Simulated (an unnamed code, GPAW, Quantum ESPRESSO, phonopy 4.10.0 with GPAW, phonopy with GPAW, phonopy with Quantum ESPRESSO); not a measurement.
# KSrH3 (Pm-3m): modes at Γ in several programs, part 2 of 2

Is this structure of KSrH3 (Pm-3m) stable at the zone centre, and do the programs agree?

unnamed code; DFT LDA, scalar-relativistic, plane waves, PAW (first level; the others are named where they enter).

So far. Step 4 (Relaxing the cell and atoms): Little changed from the start: no atom moved by 0.005 Å and no cell edge by 0.1 %. Step 5 (Tight relaxation): The pressure is down to 0.004 GPa, small enough for phonons. The relaxed cell has a = 4.649 Å (conventional setting).

The structure was built from a prototype and need not be the compound's stable phase.

### Step 6. Reference phonons by linear response

Linear response needs no supercell and no finite shift, so it serves as the reference. The response to a field is asked too, for the Born charges and infrared strengths.

Contents of input.yaml:

```yaml
crystal:
  lattice:
    - [4.6492575744, 0.0, 0.0]
    - [0.0, 4.6492575744, 0.0]
    - [0.0, 0.0, 4.6492575744]
  atoms:
    - { symbol: K, position: [0.0, 0.0, 0.0] }
    - { symbol: Sr, position: [0.5, 0.5, 0.5] }
    - { symbol: H, position: [0.5, 0.5, 0.0] }
    - { symbol: H, position: [0.5, 0.0, 0.5] }
    - { symbol: H, position: [0.0, 0.5, 0.5] }
kpoints:
  mp_grid: { grid: [6, 6, 6] }
hamiltonian:
  xc: lda
scf:
  occupations: { method: fixed }
output:
  eigenvalues: true
phonons:
  method: dfpt
  dielectric: true
  rigid_motions: translations
```

Launch:

```bash
dft run input.yaml --threads 2 --pin off --max-ram 5120MiB --backend cpu --events-out ev --progress --plain --runs-dir out
```

Numbers of over 12 decimals in the logs are rounded to 6 here.

The log of the run:

```text
[...]
Crystal: 5 atoms, lattice volume = 100.496 Å³
Basis set: ecut = 420 eV, 1935 PW (Γ), exchange–correlation on 64×64×64 points (8 copies of the dense FFT grid, shifted against one another)
Bands: 16, of which v1, the nominal top of the filled ones, is band 11 counted from 1 (10 counted from 0)
Symmetry: 48 space group operations
k-points: 80 of 216 (irreducible under 2 space group operations, time reversal used)
[...]
SCF iter   1: F=—  HF=-4989.029214 eV  |F-HF|=—  |Δ(HF+E_count)|=         —  Δρ=1.02e-2  dr2=9.03e-2  ethr=1.77e-3  ⟨swp⟩=5.0  Hψ=6521  notcnv=0  defer=132
[...]
SCF iter   8: F=-4988.996182 eV  HF=-4988.996182 eV  |F-HF|=4.55e-12  |Δ(HF+E_count)|=  1.09e-11  Δρ=7.31e-8  dr2=4.68e-12  ethr=1.00e-12  ⟨swp⟩=13.8  Hψ=10016  notcnv=0
SCF 1 converged in 8 iterations: F = -4988.996182 eV  dr2 = 4.68e-12
[...]
DFPT response loops at Γ: preconditioner auto → none (the input reference at scf.mixing.eps_inf says where Resta's filter doesn't serve); β = 0.50; Broyden in place of MSR1
── the response to a field inside a basis, on 6×6×6 k-points: an SCF that follows is theirs, and a resumed run solves both again ──
Bands: 12, of which v1, the nominal top of the filled ones, is band 11 counted from 1 (10 counted from 0)
k-points: 10 of 216
[...]
Eigensolver: Dense (10 Hₖ)
SCF iter   1: F=—  HF=-4988.995283 eV  |F-HF|=—  |Δ(HF+E_count)|=         —  Δρ=1.54e-4  dr2=4.37e-6  ethr=1.00e-1
[...]
SCF iter   3: F=-4988.995286 eV  HF=-4988.995286 eV  |F-HF|=2.75e-9  |Δ(HF+E_count)|=   7.04e-7  Δρ=3.85e-6  dr2=6.37e-9  ethr=5.05e-9
SCF 1 converged in 3 iterations: F = -4988.995286 eV  dr2 = 6.37e-9
[...]
SCF converged after 8 iterations
Free energy (F): -4988.996182 eV
[...]
Internal energy: -4988.996182 eV  (E = F + TS)
E sigma→0 (E₀):  -4988.996182 eV
Fermi energy:    1.925424 eV
[...]
--- Band table (eV; the first three rows and the last of 80) ---
  k-point 0: bands = [... 7 lower, -10.9505, -0.9872, 1.0721, 1.0721, 8.1350, 8.1350, 8.1350, 8.7293, ... 1 higher]
  k-point 1: bands = [... 7 lower, -10.9509, -0.7836, 1.1193, 1.1680, 7.6314, 7.8139, 7.8139, 8.2519, ... 1 higher]
  k-point 2: bands = [... 7 lower, -10.9518, -0.3105, 1.2195, 1.3041, 7.0117, 7.3647, 7.3647, 7.5825, ... 1 higher]
  k-point 79: bands = [... 7 lower, -10.9914, 1.9254, 1.9254, 1.9254, 5.2626, 5.2626, 5.2626, 7.9065, ... 1 higher]
--- Phonons (Γ-DFPT): 4 representative perturbations + reference, on 80 of 216 k-points (Σ response iterations 12) ---
  k mesh reduced under 2 symmetry operations, with k and −k counted as one. Each operation leaves every solved perturbation unchanged. A smaller set is not considered because the run solves the response to a homogeneous field
  ASR residual: 2.057e-4 → 0.000e0 eV/Å²; symmetrization residual: 2.650e-7 eV/Å²
  ASR residual per site (eV/Å²): 4.11e-5 2.06e-4 3.06e-5 3.06e-5 3.06e-5
  Γ frequencies (cm⁻¹): -242.85 -242.85 -242.85 -158.03 -158.03 -158.03 0.00 0.00 0.00 178.95 178.95 178.95 1217.34 1217.34 1217.34
  ε∞ (high-frequency dielectric tensor):
        3.303210     0.000000     0.000000
        0.000000     3.303210     0.000000
        0.000000     0.000000     3.303210
  softest optical mode at Γ: -242.85 cm⁻¹; the repairs (sum rule, projections) moved no ω² at Γ by more than (3.06 cm⁻¹)²
  Born effective charges Z* (e; rows j = field, columns β = displacement):
    site 0:
         1.18554   -0.00000   -0.00000
         0.00000    1.18554    0.00000
        -0.00000    0.00000    1.18554
    site 1:
         1.71213    0.00000    0.00000
        -0.00000    1.71213    0.00000
        -0.00000    0.00000    1.71213
    site 2:
        -0.92642   -0.00000   -0.00000
         0.00000   -0.92642    0.00000
         0.00000    0.00000   -1.04484
    site 3:
        -0.92642   -0.00000   -0.00000
         0.00000   -1.04484    0.00000
        -0.00000    0.00000   -0.92642
    site 4:
        -1.04484   -0.00000   -0.00000
         0.00000   -0.92642    0.00000
        -0.00000    0.00000   -0.92642
  Z* charge neutrality: 2.704e-6 e pre-enforcement
  solved inside a basis spanned on kpoints, on 6×6×6 k-points, its susceptibility summed on 10×10×10: ε∞ is read to err by 7.4e-3, Z* by 1.0e-2 e (field_mesh: kpoints solves on kpoints); Z* is corrected for what the basis lacks
  optical modes at Γ without the LO–TO term, one row a degenerate level:
      ω (cm⁻¹)  modes    IR ((D/Å)²/amu)
       -242.85      3             0.0000
       -158.03      3            82.1201
        178.95      3            46.6410
       1217.34      3            68.8605
  optical modes at Γ + LO–TO along q̂ = [1.0000, 0.0000, 0.0000]:
      ω (cm⁻¹)  modes    IR ((D/Å)²/amu)
       -242.85      3             0.0000
       -158.03      2            54.7468
         90.70      1             0.4632
        178.95      2            31.0940
        495.24      1            33.1045
       1217.34      2            45.9070
       1287.91      1            32.3062
  optical modes at Γ + LO–TO along q̂ = [0.0000, 1.0000, 0.0000]:
      ω (cm⁻¹)  modes    IR ((D/Å)²/amu)
       -242.85      3             0.0000
       -158.03      2            54.7468
         90.70      1             0.4632
        178.95      2            31.0940
        495.24      1            33.1045
       1217.34      2            45.9070
       1287.91      1            32.3062
  optical modes at Γ + LO–TO along q̂ = [0.0000, 0.0000, 1.0000]:
      ω (cm⁻¹)  modes    IR ((D/Å)²/amu)
       -242.85      3             0.0000
       -158.03      2            54.7468
         90.70      1             0.4632
        178.95      2            31.0940
        495.24      1            33.1045
       1217.34      2            45.9070
       1287.91      1            32.3062
```

The job ended after 36 s (2 threads of Arm Neoverse V1, shared host; peak memory 0.7 GiB).

Worked out from the results:

```
sum-rule residual before enforcement             : 2.06e-4 eV/Å²
miss of the charge sum rule                      : 2.70e-6 e
estimated error of the dielectric tensor         : 0.007445
estimated error of the Born charges              : 0.01045 e
highest optical zone-centre mode (no LO-TO term) : 1217 cm⁻¹
lowest optical zone-centre mode                  : -242.8 cm⁻¹
mean high-frequency dielectric constant          : 3.303
largest Born charge in size (third of the trace) : 1.712 e
highest mode moved by the LO-TO term             : 1288 cm⁻¹
```

No LO-TO term; unit eigenvectors of the mass-weighted matrix. The modes at Γ (shares of kinetic energy by element, %) (negative means imaginary):

```csv
mode,frequency (cm⁻¹),symmetry,K %,Sr %,H %
1,-242.8,T2u,0,0,100
2,-242.8,T2u,0,0,100
3,-242.8,T2u,0,0,100
4,-158.0,T1u,37,8,55
5,-158.0,T1u,36,8,55
6,-158.0,T1u,37,8,55
7,0.0,T1u,30,68,2
8,0.0,T1u,30,68,2
9,0.0,T1u,30,68,2
10,179.0,T1u,33,23,43
11,179.0,T1u,33,23,43
12,179.0,T1u,33,23,43
13,1217.3,T1u,0,1,99
14,1217.3,T1u,0,1,99
15,1217.3,T1u,0,1,99
```

Displacements in mode 3 (-242.8 cm⁻¹), the largest set to 1:
```
K1   0.00  0.00  0.00
Sr2  0.00  0.00  0.00
H3   0.21  0.33  0.00
H4  -0.21  0.00  1.00
H5   0.00 -0.33 -1.00
```

Displacements in mode 13 (1217.3 cm⁻¹), the largest set to 1:
```
K1   0.00  0.00  0.00
Sr2 -0.01  0.00  0.00
H3  -0.03  0.00  0.00
H4  -0.03  0.00  0.00
H5   1.00  0.00  0.00
```

Transverse modes; imaginary modes left out. Infrared lines, with heights relative to the strongest:

```csv
position (cm⁻¹),label,"IR intensity ((D/Å)²/amu), degenerate modes summed, relative"
179,T1u,68
1217,T1u,100
```

The lowest optical mode at Γ is imaginary, 243i cm⁻¹.

### Step 7. Displaced cells, GPAW LDA

At the zone centre all cells move alike, so single atoms of the unit cell are moved, by 0.02 Å along the few directions that symmetry leaves unlike. Plane waves don't move with the atoms and converge with the cutoff; the PAW setups add fixed atomic parts.

This step: DFT LDA, scalar-relativistic, plane waves, GPAW PAW setups (GPAW 26.7.0).

Contents of forces.py:

```python
import os
import numpy as np
from ase.io import read, write
from gpaw import GPAW, PW, FermiDirac
from glob import glob
from ase.parallel import parprint, world

def calculator(label):
    return GPAW(mode=PW(600), xc='LDA', kpts={'size': (6, 6, 6), 'gamma': True}, occupations=FermiDirac(0.01),
                convergence={'forces': 1e-4, 'density': 1e-7}, maxiter=200, txt=label + '.txt')

forces = []
for name in sorted(glob('POSCAR-*')):
    atoms = read(name, format='vasp')
    atoms.calc = calculator(name.replace('POSCAR', 'disp'))
    forces.append(atoms.get_forces())
    parprint(name, 'energy', round(atoms.get_potential_energy(), 6), 'eV  largest force', round(float(abs(forces[-1]).max()), 5), 'eV/A', flush=True)
if world.rank == 0:
    np.save('forces.npy', np.array(forces))
```

Contents of POSCAR:

```
K  Sr H 
 1.0000000000000000
     4.6492575744000000    0.0000000000000000    0.0000000000000000
     0.0000000000000000    4.6492575744000000    0.0000000000000000
     0.0000000000000000    0.0000000000000000    4.6492575744000000
 K   Sr  H  
   1   1   3
Direct
  0.0000000000000000  0.0000000000000000  0.0000000000000000
  0.4999999999999999  0.4999999999999999  0.4999999999999999
  0.4999999999999999  0.4999999999999999  0.0000000000000000
  0.4999999999999999  0.0000000000000000  0.4999999999999999
  0.0000000000000000  0.4999999999999999  0.4999999999999999
```

Contents of displace.py:

```python
import phonopy
from phonopy.interface.calculator import read_crystal_structure, write_supercells_with_displacements

cell, info = read_crystal_structure('POSCAR', interface_mode='vasp')
ph = phonopy.Phonopy(cell, supercell_matrix=[1, 1, 1], primitive_matrix='P')
ph.generate_displacements(distance=0.02)
write_supercells_with_displacements('vasp', ph.supercell, ph.supercells_with_displacements)
ph.save('phonopy_disp.yaml')
print(len(ph.supercells_with_displacements), 'displaced supercells of', len(ph.supercell), 'atoms')
```

Launch:

```bash
python displace.py
mpirun -n 2 gpaw python forces.py
```

The log of the run:

```text
POSCAR-001 energy -15.355152 eV  largest force 0.01662 eV/A
POSCAR-002 energy -15.353943 eV  largest force 0.12563 eV/A
POSCAR-003 energy -15.354658 eV  largest force 0.07793 eV/A
```

The largest force components lie between 0.017 and 0.13 eV/Å.

### Step 8. From forces to phonons, GPAW LDA

Forces over shifts give the constants, symmetry fills in the rest, and the drift of the forces is removed so that the acoustic modes vanish at Γ.

Contents of phonons.py:

```python
import numpy as np
import phonopy

ph = phonopy.load('phonopy_disp.yaml', produce_fc=False, is_nac=False)
f = np.load('forces.npy')
ph.forces = f - f.mean(axis=1, keepdims=True)
ph.produce_force_constants()
ph.symmetrize_force_constants()
ph.run_qpoints([[0, 0, 0]])
print('THz', np.round(ph.qpoints.frequencies[0], 3))
ph.set_irreps([0, 0, 0], degeneracy_tolerance=0.05)
ph.show_irreps()
```

Launch:

```bash
python phonons.py
```

The log of the run:

```text
THz [-7.303 -7.303 -7.303 -4.769 -4.769 -4.769 -0.    -0.     0.     5.345
  5.345  5.345 36.762 36.762 36.762]

-------------------------------
  Irreducible representations
-------------------------------
q-point: [0. 0. 0.]
Point group: m-3m
Point group at q-point: m-3m

Original rotation matrices:

     1         2         3         4         5         6
 --------  --------  --------  --------  --------  --------
  1  0  0  -1  0  0   0 -1  0   0  1  0  -1  0  0   1  0  0
  0  1  0   0 -1  0   1  0  0  -1  0  0   0 -1  0   0  1  0
  0  0  1   0  0 -1   0  0  1   0  0 -1   0  0  1   0  0 -1

     7         8         9        10        11        12
 --------  --------  --------  --------  --------  --------
  0  1  0   0 -1  0   1  0  0  -1  0  0   0 -1  0   0  1  0
 -1  0  0   1  0  0   0 -1  0   0  1  0  -1  0  0   1  0  0
  0  0  1   0  0 -1   0  0 -1   0  0  1   0  0 -1   0  0  1

    13        14        15        16        17        18
 --------  --------  --------  --------  --------  --------
 -1  0  0   1  0  0   0  1  0   0 -1  0   0  0  1   0  0 -1
  0  1  0   0 -1  0   1  0  0  -1  0  0   1  0  0  -1  0  0
  0  0 -1   0  0  1   0  0 -1   0  0  1   0  1  0   0 -1  0

    19        20        21        22        23        24
 --------  --------  --------  --------  --------  --------
  0  0  1   0  0 -1   0  0  1   0  0 -1   0  0  1   0  0 -1
  0 -1  0   0  1  0  -1  0  0   1  0  0   0  1  0   0 -1  0
  1  0  0  -1  0  0   0 -1  0   0  1  0  -1  0  0   1  0  0

    25        26        27        28        29        30
 --------  --------  --------  --------  --------  --------
  0  0 -1   0  0  1   0  0 -1   0  0  1   0  0 -1   0  0  1
  1  0  0  -1  0  0   0 -1  0   0  1  0  -1  0  0   1  0  0
  0 -1  0   0  1  0  -1  0  0   1  0  0   0  1  0   0 -1  0

    31        32        33        34        35        36
 --------  --------  --------  --------  --------  --------
  0  0 -1   0  0  1   0  1  0   0 -1  0   1  0  0  -1  0  0
[...]
37        38        39        40        41        42
 --------  --------  --------  --------  --------  --------
[...]
43        44        45        46        47        48
 --------  --------  --------  --------  --------  --------
[...]
Transformation matrix:

 1.000  0.000  0.000
 0.000  1.000  0.000
 0.000  0.000  1.000

Rotation matrices after transformation matrix:

     E         i        C4        S4       C4^2       sgh
 --------  --------  --------  --------  --------  --------
[...]
C4        S4       C4^2       sgh       C2        sgd
 --------  --------  --------  --------  --------  --------
[...]
C4^2       sgh       C2        sgd       C3        S6
 --------  --------  --------  --------  --------  --------
[...]
C2        sgd       C3        S6        C4        S4
 --------  --------  --------  --------  --------  --------
[...]
C3        S6        C2        sgd       C3        S6
 --------  --------  --------  --------  --------  --------
[...]
C4        S4        C3        S6        C4        S4
 --------  --------  --------  --------  --------  --------
[...]
0  1  0   0 -1  0   0  0  1   0  0 -1   0  0  1   0  0 -1
  1  0  0  -1  0  0   1  0  0  -1  0  0   0 -1  0   0  1  0

    C3        S6        C2        sgd       C3        S6
 --------  --------  --------  --------  --------  --------
  0 -1  0   0  1  0  -1  0  0   1  0  0   0 -1  0   0  1  0
  0  0  1   0  0 -1   0  0  1   0  0 -1   0  0 -1   0  0  1
 -1  0  0   1  0  0   0  1  0   0 -1  0   1  0  0  -1  0  0

    C2        sgd       C3        S6        C4        S4
 --------  --------  --------  --------  --------  --------
 -1  0  0   1  0  0   0  1  0   0 -1  0   1  0  0  -1  0  0
  0  0 -1   0  0  1   0  0 -1   0  0  1   0  0 -1   0  0  1
  0 -1  0   0  1  0  -1  0  0   1  0  0   0  1  0   0 -1  0

Character table:

  1 (  -7.303): T2u
    ( 3,   0.0) ( 3, 180.0) ( 1, 180.0) ( 1,   0.0) ( 1, 180.0) ( 1,   0.0)
    ( 1, 180.0) ( 1,   0.0) ( 1, 180.0) ( 1,   0.0) ( 1,   0.0) ( 1, 180.0)
    ( 1, 180.0) ( 1,   0.0) ( 1,   0.0) ( 1, 180.0) ( 0,   0.0) ( 0,   0.0)
    ( 1,   0.0) ( 1, 180.0) ( 0,   0.0) ( 0,   0.0) ( 1, 180.0) ( 1,   0.0)
    ( 0,   0.0) ( 0,   0.0) ( 1,   0.0) ( 1, 180.0) ( 0,   0.0) ( 0,   0.0)
    ( 1, 180.0) ( 1,   0.0) ( 0,   0.0) ( 0,   0.0) ( 1, 180.0) ( 1,   0.0)
    ( 0,   0.0) ( 0,   0.0) ( 1,   0.0) ( 1, 180.0) ( 0,   0.0) ( 0,   0.0)
    ( 1,   0.0) ( 1, 180.0) ( 0,   0.0) ( 0,   0.0) ( 1, 180.0) ( 1,   0.0)

  4 (  -4.769): T1u
    ( 3,   0.0) ( 3, 180.0) ( 1,   0.0) ( 1, 180.0) ( 1, 180.0) ( 1,   0.0)
    ( 1,   0.0) ( 1, 180.0) ( 1, 180.0) ( 1,   0.0) ( 1, 180.0) ( 1,   0.0)
    ( 1, 180.0) ( 1,   0.0) ( 1, 180.0) ( 1,   0.0) ( 0,   0.0) ( 0,   0.0)
    ( 1, 180.0) ( 1,   0.0) ( 0,   0.0) ( 0,   0.0) ( 1,   0.0) ( 1, 180.0)
    ( 0,   0.0) ( 0,   0.0) ( 1, 180.0) ( 1,   0.0) ( 0,   0.0) ( 0,   0.0)
    ( 1,   0.0) ( 1, 180.0) ( 0,   0.0) ( 0,   0.0) ( 1,   0.0) ( 1, 180.0)
    ( 0,   0.0) ( 0,   0.0) ( 1, 180.0) ( 1,   0.0) ( 0,   0.0) ( 0,   0.0)
    ( 1, 180.0) ( 1,   0.0) ( 0,   0.0) ( 0,   0.0) ( 1,   0.0) ( 1, 180.0)

  7 (  -0.000): T1u
[...]
10 (   5.345): T1u
[...]
13 (  36.762): T1u
    ( 3,   0.0) ( 3, 180.0) ( 1,   0.0) ( 1, 180.0) ( 1, 180.0) ( 1,   0.0)
    ( 1,   0.0) ( 1, 180.0) ( 1, 180.0) ( 1,   0.0) ( 1, 180.0) ( 1,   0.0)
    ( 1, 180.0) ( 1,   0.0) ( 1, 180.0) ( 1,   0.0) ( 0,   0.0) ( 0,   0.0)
    ( 1, 180.0) ( 1,   0.0) ( 0,   0.0) ( 0,   0.0) ( 1,   0.0) ( 1, 180.0)
    ( 0,   0.0) ( 0,   0.0) ( 1, 180.0) ( 1,   0.0) ( 0,   0.0) ( 0,   0.0)
    ( 1,   0.0) ( 1, 180.0) ( 0,   0.0) ( 0,   0.0) ( 1,   0.0) ( 1, 180.0)
    ( 0,   0.0) ( 0,   0.0) ( 1, 180.0) ( 1,   0.0) ( 0,   0.0) ( 0,   0.0)
    ( 1, 180.0) ( 1,   0.0) ( 0,   0.0) ( 0,   0.0) ( 1,   0.0) ( 1, 180.0)
```

Numbers from this step:

```
highest optical zone-centre mode (no LO-TO term) : 1226 cm⁻¹
lowest optical zone-centre mode                  : -243.6 cm⁻¹
```

No LO-TO term; unit eigenvectors of the mass-weighted matrix. Modes at Γ, with each element's share of the kinetic energy (negative means imaginary):

```csv
mode,frequency (cm⁻¹),symmetry,K %,Sr %,H %
1,-243.6,T2u,0,0,100
2,-243.6,T2u,0,0,100
3,-243.6,T2u,0,0,100
4,-159.1,T1u,36,8,56
5,-159.1,T1u,36,8,56
6,-159.1,T1u,36,8,56
7,0.0,T1u,30,68,2
8,0.0,T1u,30,68,2
9,0.0,T1u,30,68,2
10,178.3,T1u,34,24,43
11,178.3,T1u,34,24,43
12,178.3,T1u,34,24,43
13,1226.3,T1u,0,1,99
14,1226.3,T1u,0,1,99
15,1226.3,T1u,0,1,99
```

The highest optical mode goes from 1217 cm⁻¹ in the first level to 1226 cm⁻¹ in the same cell.

### Step 9. The two compared: unnamed-code LDA and GPAW LDA 600

Both runs label their modes, so like is set beside like.

Worked out from the results:

```
root-mean-square difference : 4.56 cm⁻¹
largest difference          : 9 cm⁻¹
```

Optical modes, paired by symmetry label. Frequencies side by side, by row:

```csv
q (reciprocal lattice),mode,unnamed-code LDA (cm⁻¹),GPAW LDA 600 (cm⁻¹)
0 0 0,1,-242.8,-243.6
0 0 0,2,-242.8,-243.6
0 0 0,3,-242.8,-243.6
0 0 0,4,-158,-159.1
0 0 0,5,-158,-159.1
0 0 0,6,-158,-159.1
0 0 0,10,179,178.3
0 0 0,11,179,178.3
0 0 0,12,179,178.3
0 0 0,13,1217,1226
0 0 0,14,1217,1226
0 0 0,15,1217,1226
```

The largest difference on the solved modes is 9.0 cm⁻¹, 0.74 % of the first level's highest frequency, on a mode that goes from 1217 to 1226 cm⁻¹.

### Step 10. All levels side by side

Results are set side by side.

Optical modes at the zone centre, no LO-TO term. Levels:

```csv
level,volume (Å³/atom),highest (cm⁻¹),median (cm⁻¹),lowest optical (cm⁻¹),imaginary modes,CPU time (s)
unnamed-code LDA,20.1,1217,10.5,-242.8,6,69.5
GPAW LDA 600,20.1,1226,9.6,-243.6,6,-
```

The highest mode spans 1217.3 to 1226.2 cm⁻¹ over the rows.

### Step 11. Results

```yaml
space_group_after_relaxation: Pm-3m
volume_per_atom: 20.1 Å³
gap_on_the_k_mesh: 2.32 eV
highest_and_lowest_optical_mode_dft_lda: 1217 and -243 cm⁻¹
highest_and_lowest_optical_mode_gpaw_lda_600: 1226 and -244 cm⁻¹
highest_optical_zone_centre_mode_no_lo_to_term_first_level: 1217 cm⁻¹
```

**Reading.** With unnamed-code LDA the optical modes of KSrH3 at the zone centre run from 243i to 1217 cm⁻¹, so the structure is a saddle point at this level. Without the LO-TO term the highest polar mode is the transverse one. In the first level's cell, GPAW LDA 600 misses unnamed-code LDA by 0.37 % of its highest frequency (root mean square). Imaginary modes count as negative numbers here; near zero a small change of the force constants moves a frequency far, so these shares overstate differences in soft modes and another measure could rank the levels otherwise. Run on this crystal but set aside and not shown: Quantum ESPRESSO LDA (its cell was relaxed at a cutoff where Pulay stress shrinks it; it missed the first level by 0.42 % in the root mean square); CP2K LDA DZVP-MOLOPT-SR-GTH (Gaussian sets with semicore s-block shells gave wrong forces in tests; it missed the first level by 3.7 % in the root mean square). Every level has imaginary modes at the zone centre, so this structure is a saddle point. No LO-TO term was added to the displaced-cell results, so polar modes near Γ lack their splitting. These are harmonic frequencies at zero temperature: anharmonic shifts and linewidths and thermal expansion are left out. The structure is a hypothetical one, built on a prototype.

[Host names and launcher messages were left out of these logs when they were recorded.]

[Logs are printed without paths, hosts, clocks, repeated set-up lines and the standing remarks that a program may print on its own settings, such as how far it seeks lower states.]

[Hosts, paths, dates, database ids (printed as entryN), source tags and the programs' standing remarks are cut or masked in the printed files.]

[This study's Quantum ESPRESSO runs used version 7.5.]
